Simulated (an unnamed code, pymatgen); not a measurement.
# From a powder pattern to the unit cell

The list is the powder pattern of one crystalline phase, taken with neutrons of λ = 2.52 Å. Its formula is RbRu2N2. Its calculated density is 6.25 g/cm³.

The pattern is calculated, not measured: kinematic powder neutron diffraction, constant wavelength, bound coherent scattering lengths of natural elements, Lorentz factor 1/(sin² θ cos θ), nuclear scattering alone (pymatgen; isotropic B of 0.75 Å² (Ru), 0.66 Å² (Rb) and 1.06 Å² (N)). Listed are lines of intensity 1 or more between 10° and 120°.

| 2θ (°) | d (Å) | I |
| --- | --- | --- |
| 23.616 | 6.1575 | 54.1 |
| 48.317 | 3.0787 | 9.6 |
| 54.673 | 2.7438 | 96.2 |
| 57.768 | 2.6085 | 9.0 |
| 63.282 | 2.4019 | 13.4 |
| 75.742 | 2.0525 | 2.7 |
| 75.921 | 2.0484 | 2.2 |
| 78.559 | 1.9902 | 15.6 |
| 86.175 | 1.8445 | 59.7 |
| 90.977 | 1.7669 | 21.6 |
| 102.731 | 1.6130 | 100.0 |
| 105.562 | 1.5823 | 14.1 |
| 110.797 | 1.5308 | 81.5 |

Find the lattice, the cell and the symmetry.

The lines index on tetragonal axes, where 1/d² = (h² + k²)/a² + l²/c². Least squares over the listed lines gives 1/a² = 0.073484 and 1/c² = 0.006594 Å⁻².

```
 2θ (°)  1/d² obs  hkl  1/d² calc
 23.616   0.02638  002    0.02638
 48.317   0.10550  004    0.10550
 54.673   0.13283  103    0.13283
 57.768   0.14697  110    0.14697
 63.282   0.17334  112    0.17334
 75.742   0.23737  006    0.23738
 75.921   0.23833  105    0.23833
 78.559   0.25247  114    0.25247
 86.175   0.29393  200    0.29393
 90.977   0.32031  202    0.32031
102.731   0.38435  116    0.38434
105.562   0.39943  204    0.39944
110.797   0.42676  213    0.42676
```

Cell: a = 3.6890 Å, c = 12.3149 Å; volume 167.6 Å³.

All indices obey h+k+l=2n, so the lattice is body-centred (I). The space group sets no further condition on zones or rows. Absences alone leave I4, I-4, I4/m, I422, I4mm, I-4m2, I-42m and I4/mmm; intensities must choose among them.

Z = ρV/(1.6605 M) = 6.25 × 167.6/(1.6605 × 315.62) = 2.00, so Z = 2.

Structure used (RbRu2N2, I4/mmm (no. 139)):

| site | atom | x | y | z |
| --- | --- | --- | --- | --- |
| 4d | Ru | 1/2 | 0 | 1/4 |
| 2a | Rb | 0 | 0 | 0 |
| 4e | N | 1/2 | 1/2 | 0.1729 |

The structure is made up (other elements in a known structure type) and was relaxed with DFT (PBE) in that symmetry; it need not be stable.

What the underlying runs cost (RbRu2N2), all on 4 threads of Arm Neoverse V1, shared host:

| program | run | level | atoms | k-mesh | cutoff | wall time |
| --- | --- | --- | --- | --- | --- | --- |
| pymatgen | neutron powder pattern | – | – | – | – | 1.6 s |
| unnamed code | cell relaxation | PBE | 5 | 9×9×9 | 420 eV | 24 s |

[Logs are printed without paths, hosts, clocks, repeated set-up lines and the standing remarks that a program may print on its own settings, such as how far it seeks lower states.]

[A formula made up here can match a known compound.]
